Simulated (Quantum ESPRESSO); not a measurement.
# ZnCd3S4 (Cd on 75 % of the Zn sites, one arrangement): which shell does photoemission see at 21.2 and 100 eV? (LDA)

The valence band of ZnCd3S4 (Cd on 75 % of the Zn sites, one arrangement) mixes several shells. Work out by hand which one leads the spectrum's area at each photon energy.

Filled states come from the projected DOS of Quantum ESPRESSO 7.5 (LDA, plane waves); cross sections σ and asymmetry parameters β are those of free atoms in a Dirac–Hartree–Slater calculation. A shell's area is states × σ × angular factor, which is 1 − β·P₂(cos θ)/2 for unpolarised light, with θ = 54.7° from the beam and P₂ = 0.001.

**At 21.2 eV** (states counted from 10.9 eV below the zero; other shells add 1.1 to the products' sum of 104):

| shell | filled states a cell | cross section (Mb an electron) | β | angular factor | product | share by hand (%) | share in the simulated spectrum (%) |
| --- | --- | --- | --- | --- | --- | --- | --- |
| Zn 3d | 19.79 | 0.394 | 0.01 | 1.00 | 7.8 | 7 | 7 |
| Cd 4d | 58.76 | 0.964 | -0.11 | 1.00 | 56.6 | 54 | 54 |
| S 3p | 35.80 | 1.08 | 1.85 | 1.00 | 38.6 | 37 | 37 |

**At 100 eV** (states counted from 14.3 eV below the zero; other shells add 1.6 to the products' sum of 26.9):

| shell | filled states a cell | cross section (Mb an electron) | β | angular factor | product | share by hand (%) | share in the simulated spectrum (%) |
| --- | --- | --- | --- | --- | --- | --- | --- |
| Zn 3d | 19.94 | 0.781 | 0.57 | 1.00 | 15.6 | 58 | 58 |
| Cd 4d | 59.71 | 0.0864 | 2.00 | 1.00 | 5.15 | 19 | 19 |
| S 3p | 35.83 | 0.128 | 1.47 | 1.00 | 4.58 | 17 | 17 |

Cd 4d leads at 21.2 eV and Zn 3d at 100 eV. Between the two energies σ of Cd 4d changes by a factor 0.090 and that of Zn 3d by 2.0, so their ratio moves 22-fold in favour of the second. The simulated spectrum uses the same rule on the energy-resolved DOS, so the two share columns agree within a few points.

Only crystals where the two columns agree within 4 points and the lead is clear are worked in this form. Free-atom cross sections ignore the solid's final states, no escape depth or background enters, and the count of states a shell hangs on the projection.

Wall times in the study that this comes from, which may hold more runs than are used here (LDA, ZnCd3S4, 16 atoms, k-mesh 4×4×4, cutoff 544.2 eV), all on 8 MPI ranks of Arm Neoverse V2, shared host:

| program | run | wall time |
| --- | --- | --- |
| Quantum ESPRESSO's pw.x | relaxation of atoms | 14 min |
| Quantum ESPRESSO's pw.x | SCF | 2.5 min |
| Quantum ESPRESSO's projwfc.x | projections | 2.7 s |

Each time is that of one step. Some steps read the files of earlier runs, which need not all be listed here.
